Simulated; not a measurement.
**Vibrations at Mg_Al-H in AlN (P6_3mc)**

Which modes are local to Mg_Al-H in AlN (P6_3mc), and how do they shift with mass?

Method: plane-wave PAW DFT, LDA; finite-displacement force constants among the atoms nearest to a defect, the others at rest.

## 1. Starting point

The cell holds 97 atoms: 47 Al, 48 N, 1 Mg and 1 H. Its edges and angles: a = 10.700 Å, b = 10.700 Å, c = 9.887 Å, α = 90.0°, β = 90.0°, γ = 120.0°. It derives from AlN (space group P6_3mc). Nearest the centre at fractional (0.500, 0.667, 0.440): N82 at 0.26 Å, H97 at 1.31 Å, Mg77 at 1.85 Å, Al76 at 1.99 Å, Al30 at 2.00 Å, Al73 at 2.03 Å, N79 at 3.06 Å, N33 at 3.06 Å.

The cell's shortest repeat is 9.9 Å.

## 2. Vibrational modes, charge 0

Displacing only the atoms next to the defect is far cheaper than the whole cell and serves for modes that stay there; each atom costs up to six self-consistent solves.

The 5 atoms nearest to the defect's starting centre are displaced in turn, the others stay at rest.

The choice cuts a shell of neighbours at 2.03 Å, so modes on the outermost atoms depend on the cut, which can also split degenerate modes.

phon.q0/input.yaml

```yaml
crystal:
  lattice:
    - [9.26631342, 5.34990855, 0.0]
    - [-9.26631342, 5.34990855, 0.0]
    - [0.0, 0.0, 9.8865429]
  atoms:
    - { symbol: Al, position: [0.00052891046, 0.16625866217, 0.24887610684] }
    - { symbol: Al, position: [0.16699204473, -0.00079108753, 0.24868060161] }
    - { symbol: Al, position: [0.33392674627, 0.33200828314, 0.24828581314] }
    - { symbol: Al, position: [8.679004e-05, 0.33332390639, 0.49898415217] }
    - { symbol: Al, position: [0.16640037075, 0.16408799904, 0.49840644559] }
    - { symbol: Al, position: [0.33302110271, -0.00080627087, 0.4989853835] }
    - { symbol: "N", position: [0.00020841126, 0.33253232052, 0.18930993006] }
    - { symbol: "N", position: [0.16689412639, 0.1658608849, 0.18985944554] }
    - { symbol: "N", position: [0.33393380573, -1.520396e-05, 0.18930782949] }
    - { symbol: "N", position: [0.00287609127, 0.16949793132, 0.43974016121] }
    - { symbol: "N", position: [0.16822991251, -0.00070566744, 0.43946952083] }
    - { symbol: "N", position: [0.33387614725, 0.33062294033, 0.4398609399] }
    - { symbol: Al, position: [0.00085103608, 0.16658322534, 0.74861237607] }
    - { symbol: Al, position: [0.16641091246, -0.00096196984, 0.74836703772] }
    - { symbol: Al, position: [0.33403003988, 0.33127838138, 0.74984885778] }
    - { symbol: Al, position: [-0.00015918436, 0.33243309417, 0.99848768229] }
    - { symbol: Al, position: [0.16683413733, 0.16572668024, 0.9988685276] }
    - { symbol: Al, position: [0.33366677471, 8.348127e-05, 0.99848561353] }
    - { symbol: "N", position: [0.00068755831, 0.33344049393, 0.68984628091] }
    - { symbol: "N", position: [0.16717207594, 0.16613169326, 0.68938279274] }
    - { symbol: "N", position: [0.33350567309, -0.00092151368, 0.68984777929] }
    - { symbol: "N", position: [0.00108341066, 0.16681658086, 0.93940785604] }
    - { symbol: "N", position: [0.16743102064, -0.00012488363, 0.93920276046] }
    - { symbol: "N", position: [0.33356257588, 0.33214366302, 0.93989013448] }
    - { symbol: Al, position: [0.0002860625, 0.66625841225, 0.24855559855] }
    - { symbol: Al, position: [0.16584923724, 0.49824725415, 0.24759858175] }
    - { symbol: Al, position: [0.33385751687, 0.83426916877, 0.24760323009] }
    - { symbol: Al, position: [-0.00063649135, 0.83361148303, 0.4977804789] }
    - { symbol: Al, position: [0.16504146027, 0.66625966029, 0.49977234175] }
    - { symbol: Al, position: [0.32572896114, 0.48769222777, 0.50497782464] }
    - { symbol: "N", position: [0.00185805022, 0.83291059259, 0.18833416921] }
    - { symbol: "N", position: [0.16779582258, 0.66625804841, 0.19037048059] }
    - { symbol: "N", position: [0.33267294948, 0.49803015234, 0.18866578783] }
    - { symbol: "N", position: [-2.890722e-05, 0.66625713822, 0.43958934617] }
    - { symbol: "N", position: [0.16770514117, 0.5000838883, 0.44000993425] }
    - { symbol: "N", position: [0.33387434673, 0.83244124821, 0.44001307072] }
    - { symbol: Al, position: [-0.00059137962, 0.6662584881, 0.74820273066] }
    - { symbol: Al, position: [0.16599358127, 0.49960878023, 0.74993393295] }
    - { symbol: Al, position: [0.33264592302, 0.83290908238, 0.74992875306] }
    - { symbol: Al, position: [0.00097976314, 0.83309331154, 0.99810463582] }
    - { symbol: Al, position: [0.16666727465, 0.6662591317, 0.99907867009] }
    - { symbol: Al, position: [0.33199996265, 0.49774046491, 0.99806997548] }
    - { symbol: "N", position: [2.229439e-05, 0.83291868144, 0.68942620211] }
    - { symbol: "N", position: [0.16693253291, 0.66625801694, 0.6901401643] }
    - { symbol: "N", position: [0.33335953558, 0.49889460485, 0.69255245423] }
    - { symbol: "N", position: [0.00065640865, 0.66625833249, 0.93913252637] }
    - { symbol: "N", position: [0.16643326586, 0.49953444896, 0.94021073005] }
    - { symbol: "N", position: [0.33315803305, 0.83298239286, 0.94020704512] }
    - { symbol: Al, position: [0.50052867449, 0.16625682405, 0.24887628886] }
    - { symbol: Al, position: [0.66817722113, 0.00051018284, 0.24828748274] }
    - { symbol: Al, position: [0.83404141912, 0.33330777243, 0.24868064836] }
    - { symbol: Al, position: [0.50159461903, 0.3306977893, 0.49838589366] }
    - { symbol: Al, position: [0.66856918285, 0.16842520274, 0.49840708282] }
    - { symbol: Al, position: [0.83715581566, 0.00181944044, 0.49838713792] }
    - { symbol: "N", position: [0.49950707581, 0.33173328229, 0.18854403981] }
    - { symbol: "N", position: [0.66729262603, 0.16665636413, 0.18985827511] }
    - { symbol: "N", position: [0.83403062203, 0.00078222631, 0.18854330195] }
    - { symbol: "N", position: [0.49963740746, 0.16301930767, 0.43974041977] }
    - { symbol: "N", position: [0.66951059484, 0.00188933883, 0.43986217075] }
    - { symbol: "N", position: [0.83519414202, 0.33322051288, 0.43946991855] }
    - { symbol: Al, position: [0.50052691934, 0.16593389404, 0.74861251587] }
    - { symbol: Al, position: [0.6690076386, 0.00123584036, 0.74984500014] }
    - { symbol: Al, position: [0.83363152048, 0.33347863238, 0.74836661792] }
    - { symbol: Al, position: [0.50055528186, 0.33231729408, 0.99841606924] }
    - { symbol: Al, position: [0.66736611016, 0.16678996401, 0.998866972] }
    - { symbol: Al, position: [0.8344954009, 0.00019918981, 0.99841500116] }
    - { symbol: "N", position: [0.50001971202, 0.33190330723, 0.68982808268] }
    - { symbol: "N", position: [0.6672995232, 0.16638477204, 0.68938279868] }
    - { symbol: "N", position: [0.83437476908, 0.00061367407, 0.68982826157] }
    - { symbol: "N", position: [0.50052635663, 0.16570078679, 0.9394078033] }
    - { symbol: "N", position: [0.66767688515, 0.00037258742, 0.9398877651] }
    - { symbol: "N", position: [0.8338151315, 0.33264196585, 0.93920272866] }
    - { symbol: Al, position: [0.50248697243, 0.66626005512, 0.23421862187] }
    - { symbol: Al, position: [0.66754697922, 0.49729277829, 0.24855832039] }
    - { symbol: Al, position: [0.83651343497, 0.83522416614, 0.2485583203] }
    - { symbol: Al, position: [0.50428298132, 0.84481049994, 0.50496063643] }
    - { symbol: Mg, position: [0.66497545256, 0.66625263955, 0.49518999314] }
    - { symbol: Al, position: [0.83200958317, 0.49890407151, 0.49778063673] }
    - { symbol: "N", position: [0.50090126072, 0.83448975652, 0.18866805567] }
    - { symbol: "N", position: [0.66947045259, 0.6662590546, 0.18940901739] }
    - { symbol: "N", position: [0.83520574728, 0.49960584897, 0.18833403824] }
    - { symbol: "N", position: [0.47674576509, 0.66625756518, 0.42982749562] }
    - { symbol: "N", position: [0.66522323379, 0.48874151034, 0.43531988846] }
    - { symbol: "N", position: [0.84273583726, 0.84377266962, 0.43532132769] }
    - { symbol: Al, position: [0.50063727248, 0.66626012818, 0.75302547909] }
    - { symbol: Al, position: [0.66645754271, 0.50026502537, 0.74846050347] }
    - { symbol: Al, position: [0.83245110704, 0.83225187947, 0.74845930881] }
    - { symbol: Al, position: [0.50051810355, 0.83477824849, 0.99807130399] }
    - { symbol: Al, position: [0.66884254036, 0.66625904359, 0.9960504207] }
    - { symbol: Al, position: [0.83414479257, 0.49942390451, 0.99810468792] }
    - { symbol: "N", position: [0.50072362802, 0.83362117525, 0.69254366055] }
    - { symbol: "N", position: [0.66453251132, 0.66625818942, 0.69988790141] }
    - { symbol: "N", position: [0.83336133013, 0.49959818254, 0.68942646892] }
    - { symbol: "N", position: [0.49904945715, 0.66626042295, 0.94432351448] }
    - { symbol: "N", position: [0.6671236727, 0.4982015103, 0.940335688] }
    - { symbol: "N", position: [0.83518134191, 0.83431610075, 0.94033497458] }
    - { symbol: H, position: [0.3830852892, 0.66619706385, 0.39927036324] }
  host:
    repeats: [2, 2, 2]
    atoms:
      - { symbol: Al, position: [0.0, 0.33333333, 0.49700755] }
      - { symbol: Al, position: [0.33333333, 0.0, 0.49700755] }
      # ... 10 more atoms of the perfect host
basis:
  ecutwfc: 750
  xc_grid: 2
hamiltonian:
  xc: lda
kpoints:
  mp_grid: { grid: [1, 1, 1] }
scf:
  occupations: { method: fermi_dirac, width: 0.01 }
  max_iter: 60
output: {}
checkpoint:
  read: "../q0.relax_smeared.run"
  write: "../phon.q0.run"
  compress: false
  write_wavefunctions: false
  write_every: 100000
phonons:
  supercell: [1, 1, 1]
  displaced_sites: [29, 75, 76, 81, 96]
```

Run with:

```console
$ dft run input.yaml --threads 4 --pin off --max-ram 7536MiB --backend cpu --events-out ev --progress --plain --runs-dir out
```

Numbers of over 12 decimals in the logs are rounded to 6 here.

The log of the run:

```text
[... repeated set-up lines and file paths are left out, and long positions are rounded to six places ...]
Engine: dft, x86_64-unknown-linux-gnu
Pseudopotentials: kind: paw
Pseudopotential: Al, paw, valence charge 3, recommended cutoff 420 eV (normal), Al.paw
Pseudopotential: N, paw, valence charge 5, recommended cutoff 420 eV (normal), N.paw
Pseudopotential: Mg, paw, valence charge 10, recommended cutoff 420 eV (normal), Mg.paw
Pseudopotential: H, paw, valence charge 1, recommended cutoff 420 eV (normal), H.paw
Functional definition: SPW92
  exchange = slater_x
  correlation = pw_c
Crystal: 97 atoms, lattice volume = 980.230 Å³
Basis set: ecut = 750 eV, 45699 PW (Γ), exchange–correlation on 192×192×180 points (8 copies of the dense FFT grid, shifted against one another)
Bands: 293, of which v1, the nominal top of the filled ones, is band 196 counted from 1 (195 counted from 0)
Symmetry: 1 space group operations
k-points: 1
Non-local potential: Al, projectors of the file, l = 0: 2, l = 1: 2, l = 2: 1
Non-local potential: N, projectors of the file, l = 0: 2, l = 1: 2, l = 2: 1
Non-local potential: Mg, projectors of the file, l = 0: 3, l = 1: 2, l = 2: 1
Non-local potential: H, projectors of the file, l = 0: 2, l = 1: 1
PAW form: soft (Blöchl's): semilocal exchange-correlation on the pseudo side does not see the compensation charge
PAW frozen core: Al, regenerated for the run's functional, and the local potential with it (the file was generated under x = pbe(κ = 0.804, μ = 0.219515), c = pbe(β = 0.066725))
PAW frozen core: N, regenerated for the run's functional, and the local potential with it (the file was generated under x = pbe(κ = 0.804, μ = 0.219515), c = pbe(β = 0.066725))
PAW frozen core: Mg, regenerated for the run's functional, and the local potential with it (the file was generated under x = pbe(κ = 0.804, μ = 0.219515), c = pbe(β = 0.066725))
PAW one-centre angular grid: Al, 110 points (default); XC on 64 Gauss nodes
PAW one-centre angular grid: N, 110 points (default); XC on 64 Gauss nodes
PAW one-centre angular grid: Mg, 110 points (default); XC on 64 Gauss nodes
PAW one-centre angular grid: H, 110 points (default); XC on 64 Gauss nodes
Initial density: read from a saved state, or passed on in memory by an earlier SCF of this step, an earlier step, the calling program or the single point that the run made first
Initial wavefunctions: those read from a saved state, or passed on in memory by an earlier step or the calling program
Functional: x = slater, c = lda
iter 1 solved again at ethr=1.00e-12 eV; its pass at ethr=3.10e-3 eV (dr2=2.95e-9 eV) is discarded
SCF iter   1: F=—  HF=-44115.150006 eV  |F-HF|=—  |Δ(HF+E_count)|=         —  Δρ=5.21e-7  dr2=2.89e-9  ethr=1.00e-12  ⟨swp⟩=2.0  Hψ=1010  notcnv=0
preconditioner: auto → Resta (q_TF=auto, 2.342 Å⁻¹)  ε∞=4.1  [insulator: Δε(μ)=4.316 eV  Ē_g=13.176 eV  σ=0.010 eV  W_gap=1.00  n_scr=210 (ndim 8)  ℏωp=23.2 eV  f_vac=0.000  D(μ)=0.00/eV (n_scr^D=0)  ε∞_Penn≈4.1]
SCF iter   2: F=—  HF=-44115.150006 eV  |F-HF|=—  |Δ(HF+E_count)|=  2.91e-10  Δρ=3.13e-7  dr2=1.15e-9  ethr=1.00e-12  ⟨swp⟩=1.0  Hψ=293  notcnv=0
SCF iter   3: F=—  HF=-44115.150006 eV  |F-HF|=—  |Δ(HF+E_count)|=  1.53e-10  Δρ=1.43e-7  dr2=2.00e-10  ethr=1.00e-12  ⟨swp⟩=1.0  Hψ=293  notcnv=0
SCF iter   4: F=-44115.150006 eV  HF=-44115.150006 eV  |F-HF|=0.00e0  |Δ(HF+E_count)|=  4.37e-11  Δρ=2.21e-8  dr2=2.15e-12  ethr=1.00e-12  ⟨swp⟩=4.0  Hψ=881  notcnv=0
SCF 1 converged in 4 iterations: F = -44115.150006 eV  dr2 = 2.15e-12
[...]
SCF 2 converged in 8 iterations: F = -44115.149929 eV  dr2 = 2.09e-12
[...]
SCF 3 converged in 4 iterations: F = -44115.149929 eV  dr2 = 5.79e-13
[...]
SCF 4 converged in 8 iterations: F = -44115.149943 eV  dr2 = 1.79e-12
[...]
SCF 5 converged in 4 iterations: F = -44115.149949 eV  dr2 = 3.71e-13
[...]
SCF 6 converged in 8 iterations: F = -44115.149941 eV  dr2 = 2.78e-12
[...]
SCF 7 converged in 4 iterations: F = -44115.149929 eV  dr2 = 5.00e-13
[...]
SCF 8 converged in 8 iterations: F = -44115.149936 eV  dr2 = 9.66e-13
[...]
SCF 9 converged in 4 iterations: F = -44115.149929 eV  dr2 = 9.32e-13
[...]
SCF 10 converged in 8 iterations: F = -44115.149980 eV  dr2 = 9.12e-13
[...]
SCF 11 converged in 4 iterations: F = -44115.149969 eV  dr2 = 4.45e-13
[...]
SCF 12 converged in 8 iterations: F = -44115.149986 eV  dr2 = 4.85e-13
[...]
SCF 13 converged in 4 iterations: F = -44115.149987 eV  dr2 = 5.79e-13
[...]
SCF 14 converged in 8 iterations: F = -44115.149910 eV  dr2 = 4.57e-12
[...]
SCF 27 converged in 4 iterations: F = -44115.149984 eV  dr2 = 1.29e-12
[...]
SCF 28 converged in 8 iterations: F = -44115.149953 eV  dr2 = 5.08e-12
[...]
SCF 29 converged in 4 iterations: F = -44115.149969 eV  dr2 = 1.14e-12
[...]
SCF 30 converged in 8 iterations: F = -44115.149960 eV  dr2 = 5.69e-12
[...]
SCF 31 converged in 4 iterations: F = -44115.149976 eV  dr2 = 1.28e-12
SCF converged after 4 iterations
Free energy (F): -44115.150006 eV
Harris-Foulkes:  -44115.150006 eV  (|F-HF|=0.00e0)
Internal energy: -44115.150006 eV  (E = F + TS)
E sigma→0 (E₀):  -44115.150006 eV
Fermi energy:    9.366277 eV
--- Per-component energies (eV) ---
  E_band       = 393.284256
  E_kinetic    = 7740.790161
  E_local      = -12521.939623  (includes V_loc(G=0)·N_el)
  E_nonlocal   = 2861.724539
  E_hartree    = 4364.365067
  E_xc         = -4840.001509
  E_vxc        = -5200.290908  (∫ρ·V_xc dr)
  E_paw        = -26812.078879  (= ΣΔE_a)
  E_vpaw       = -1215.730130  (= ΣTr[D̂ρ^β])
  E_aug_tail   = 0.000106  (compensation charges beyond the density's cutoff)
  E_ewald      = -14914.621138
  E_core_change = 6.611270  (= ΣΔE_core)
  E_smearing   = -0.000000  (= −TS)
  E_closure    = -0.000000  (closes the sum)
  Σ components = -44115.150006   (vs F -44115.150006, Δ=0.00e0)
--- Forces (eV/Å), atoms counted from 1 ---
  atom   1  Al    -0.00007099     0.00075272    -0.00052239
  atom   2  Al     0.00049404     0.00063561    -0.00042620
  [... 27 atoms left out ...]
  atom  30  Al     0.00005926    -0.00115084     0.00250600
  [... 2 atoms left out ...]
  atom  33  N      0.00071292     0.00041159    -0.00090319
  [... 39 atoms left out ...]
  atom  73  Al     0.00089227     0.00078718    -0.00116186
  [... 2 atoms left out ...]
  atom  76  Al    -0.00124907     0.00094246     0.00303090
  atom  77  Mg    -0.00635484    -0.00317095    -0.00324964
  [... 1 atom left out ...]
  atom  79  N      0.00067151     0.00016485    -0.00108670
  atom  80  N      0.00057973     0.00022242     0.00191539
  [... 1 atom left out ...]
  atom  82  N      0.00505871     0.00177194     0.00106767
  [... 8 atoms left out ...]
  atom  91  N      0.00053237     0.00055553    -0.00025959
  [... 5 atoms left out ...]
  atom  97  H      0.00158925     0.00225500    -0.00035806
  max |Σ_I F_I| component: 5.93e-7 eV/Å
--- Band table (eV) ---
  k-point 0: bands = ["-64.6730", "-32.1551", "-32.0972", "-32.0866", [... 285 left out ...] "17.5562", "17.7854", "17.8069", "17.8889"]
--- Phonons: 30 displaced members + reference (amplitude 0.0025 Å, Σ member SCF iterations 180) ---
  symmetry images taken by strict's conditions (phonons.symmetry_images: auto; settled by no image being taken that strict refuses)
  force constants formed among 5 of 97 sites (Al 29, Al 75, Mg 76, N 81, H 96); the other 92 at rest. The modes move the named sites alone.
  the frequencies, the zero-point energy and the sums are of the block with the acoustic sum rule laid on its rows. Row sums over every site: 2.6e-4 eV/Å² at the most
  transpose residual: 3.1e-4 eV/Å²
  largest component of a force at the reference: 6.4e-3 eV/Å on a named site, 4.0e-3 eV/Å on a site at rest
  frequencies among the named sites at Γ of the cell (cm⁻¹): 305.28 322.94 377.46 415.99 428.36 439.16 447.49 482.94 491.36 525.65 590.41 634.13 976.14 986.80 3092.37
  unstable modes among the named sites: 0
  frequencies as built, with no sum rule (cm⁻¹): 305.28 322.94 377.46 415.99 428.36 439.15 447.49 482.94 491.36 525.65 590.41 634.14 976.13 986.79 3092.37
  zero-point energy: 0.651939 eV/cell   skipped modes (ω ≤ 0): 0
  not written: the harmonic force-constant file, the file of eigenvectors (these modes' are written with the force constants), the density of states and the dispersion, which are of every site
```

Elapsed: 2 min, on 4 threads of AMD EPYC 9R45, shared host; peak memory 2.4 GiB; 7.5 min of CPU time.

Frequencies (cm⁻¹): 305, 323, 377, 416, 428, 439, 447, 483, 491, 526, 590, 634, 976, 987, 3092.

The highest modes, neighbours within 0.3 cm⁻¹ together, with the atoms that hold the largest share of the mass-weighted motion:

```tsv
mode (cm⁻¹)	modes	mostly on	share
3092	1	H97	0.94
987	1	H97	0.93
976	1	H97	0.96
634	1	N82	0.81
590	1	N82	0.72
526	1	N82	0.46
491	1	2 Al atoms	0.82
483	1	2 Al atoms	0.97
447	1	2 Al atoms	0.61
439	1	2 Al atoms	0.81
428	1	2 Al atoms	0.67
416	1	Mg77	0.80
```

Displacements in the mode at 3092 cm⁻¹, the longest set to 1:

```tsv
atom	x	y	z
H97	-0.82	-0.48	-0.31
N82	0.06	0.03	0.02
```

The same force constants with one atom's mass changed (harmonic; one of equivalent atoms and modes; a selection: the three modes with most weight on each atom were tried, and rows pass where the shift fits the atom's share). 0.113 u is the muon, whose zero-point motion makes the harmonic value poor.

```tsv
atom	mass (u)	new mass (u)	mode (cm⁻¹)	with the new mass (cm⁻¹)	old over new
H97	1.008	0.113	3092	8960	0.345
H97	1.008	0.113	987	2857	0.345
H97	1.008	0.113	976	2868	0.340
H97	1.008	2.014	3092	2258	1.370
H97	1.008	2.014	987	729	1.354
H97	1.008	2.014	976	713	1.370
H97	1.008	3.016	3092	1903	1.625
H97	1.008	3.016	987	626	1.575
H97	1.008	3.016	976	622	1.569
Mg77	24.305	25.983	416	404	1.029
Mg77	24.305	25.983	378	366	1.032
Mg77	24.305	25.983	305	297	1.029
N82	14.007	15.000	634	617	1.028
N82	14.007	15.000	590	576	1.024
N82	14.007	15.000	526	518	1.014
```

## 3. What came out

| Item | Value |
| --- | --- |
| atoms displaced | 5 |
| highest modes | 3092, 987, 976, 634 cm⁻¹ |
| highest mode lies on | H97, share 0.94 |

**Reading.** The highest mode among the displaced atoms lies at 3092 cm⁻¹, with a share of 0.94 on H97. More than 3 % above the host's highest zone-centre mode (945 cm⁻¹, from a linear-response run of the host's unit cell, which may be at another functional or a lower cutoff, so it is good to some per cent) lie 3092 cm⁻¹ (H97), 987 cm⁻¹ (H97), 976 cm⁻¹ (H97). A mode above the host's spectrum can't spread into the crystal, and holding atoms can only lower the highest mode, so that one is local unless the host has higher modes off the zone centre. In the relaxed cell the nearest neighbours of H97 are N82 at 1.05 Å, Al30 at 1.99 Å and Al76 at 1.99 Å. Deuterium moves the 3092 cm⁻¹ mode to 2258 cm⁻¹, a ratio of 1.370 against √2 = 1.414 for a hydrogen on a fixed wall. These values are harmonic: anharmonicity lowers a free stretch of hydrogen by some per cent, and for hydrogen in a short hydrogen bond or a bridge it is much larger. Limits: harmonic modes at zero temperature, the far atoms held, one cell of 97 atoms sampled at the zone centre, and LDA's own bond lengths, which move frequencies by a few per cent.

[Logs are printed without paths, hosts, clocks, repeated set-up lines and the standing remarks that a program may print on its own settings, such as how far it seeks lower states.]

[Hosts, paths, dates, database ids (printed as entryN), source tags and the programs' standing remarks are cut or masked in the printed files.]

[For some hosts the program warned that the k-mesh of the response run may be too coarse for force constants and the static dielectric constant; such warnings are not shown here.]
